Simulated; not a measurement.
## SrB4 (built on the sites of a database entry of SrIn4), mode at q = (-0.5, -0.5, -0.5) of 459.5i cm⁻¹, pattern of space group no. 63: energy from the parent against largest atomic shift, fitted and tested on a withheld row

System: SrB4 (built on the sites of a database entry of SrIn4), mode at q = (-0.5, -0.5, -0.5) of 459.5i cm⁻¹, pattern of space group no. 63, 2 Sr and 8 B in the cell. Cell as run: a = 3.146, b = 3.146, c = 10.522 Å, angles 90.0, 90.0, 90.0°, 10 atoms. From the study “SrB4 (built on the sites of a database entry of SrIn4): a soft mode frozen in”.

Method: DFT PBEsol, scalar-relativistic, plane waves, PAW. Settings shared by all rows: cutoff 420 eV, Methfessel-Paxton occupations, smearing width 0.2 eV. Each path keeps the symmetry of its pattern, so a lower phase may lie along a pattern not tried. The q mesh stands for a supercell only 6.3 Å across, so branches between the solved wavevectors are rough. A phonon run warned that its eigensolver left some bands unconverged in a pass. The starting cell was built on a prototype and not taken from a measurement, so the phase need not exist.

Computed values, one withheld:

```tsv
largest atomic shift (Å)	energy from the parent (meV/atom)
0	0.0
0.04	?
0.08	-16.9
0.14	-45.5
0.22	-83.4
0.32	-58.2
0.45	336.0
```

Q: Fit the rows given and predict the energy from the parent at largest atomic shift = 0.04 Å.

**Law.** Measured from the parent, where it is zero, the energy is expanded in even powers of the amplitude, as for a mode whose two signs are alike. In symbols, E = c2 u² + c4 u⁴ + c6 u⁶, with energy from the parent in meV/atom.

**Fit.** Least squares on 5 rows gives c2 = -2730.97, c4 = 20547 and c6 = 5595.52.

```tsv
largest atomic shift (Å)	computed	fit	computed − fit
0.08	-16.9	-16.64	-0.26
0.14	-45.5	-45.59	0.09
0.22	-83.4	-83.41	0.01
0.32	-58.2	-58.19	-0.01
0.45	336.0	336.00	0.00
```

The quadratic term is negative, so the parent is unstable along this mode; the fit's minimum lies at u = 0.254 Å, 89.2 meV/atom down.

**Prediction.** At largest atomic shift = 0.04 Å the law predicts -4.32 meV/atom. The computed value is -4.5 meV/atom, 0.18 below the prediction. The row lies between zero, where the law vanishes, and the first fitted row, so this is an interpolation. The miss is 1.5 times the rms residual of the fit, 0.13.

Measured cost of this study's runs, whether or not they are used above (PBEsol, SrB4, cutoff 420 eV), all on 8 threads of Arm Neoverse V1, shared host:

| run | atoms | k-mesh | q-mesh | runs | wall time |
| --- | --- | --- | --- | --- | --- |
| SCF | 5 | 6×6×6 | – | 1 | 0.64 s |
| cell relaxation | 5 | 6×6×6 | – | 1 | 6.1 s |
| cell relaxation | 5 | 16×16×16 | – | 2 | 15 to 26 s each |
| SCF | 5 | 16×16×16 | – | 1 | 2.5 s |
| DFPT phonons | 5 | 16×16×16 | – | 1 | 72 s |
| DFPT phonons | 5 | 16×16×16 | 2×2×2 | 1 | 6.2 min |
| SCF | 10 | 12×12×4 | – | 8 | 2.4 to 3.8 s each |

[Logs are printed without paths, hosts, clocks, repeated set-up lines and the standing remarks that a program may print on its own settings, such as how far it seeks lower states.]

[Hosts, paths, dates, database ids (printed as entryN), source tags and the programs' standing remarks are cut or masked in the printed files.]
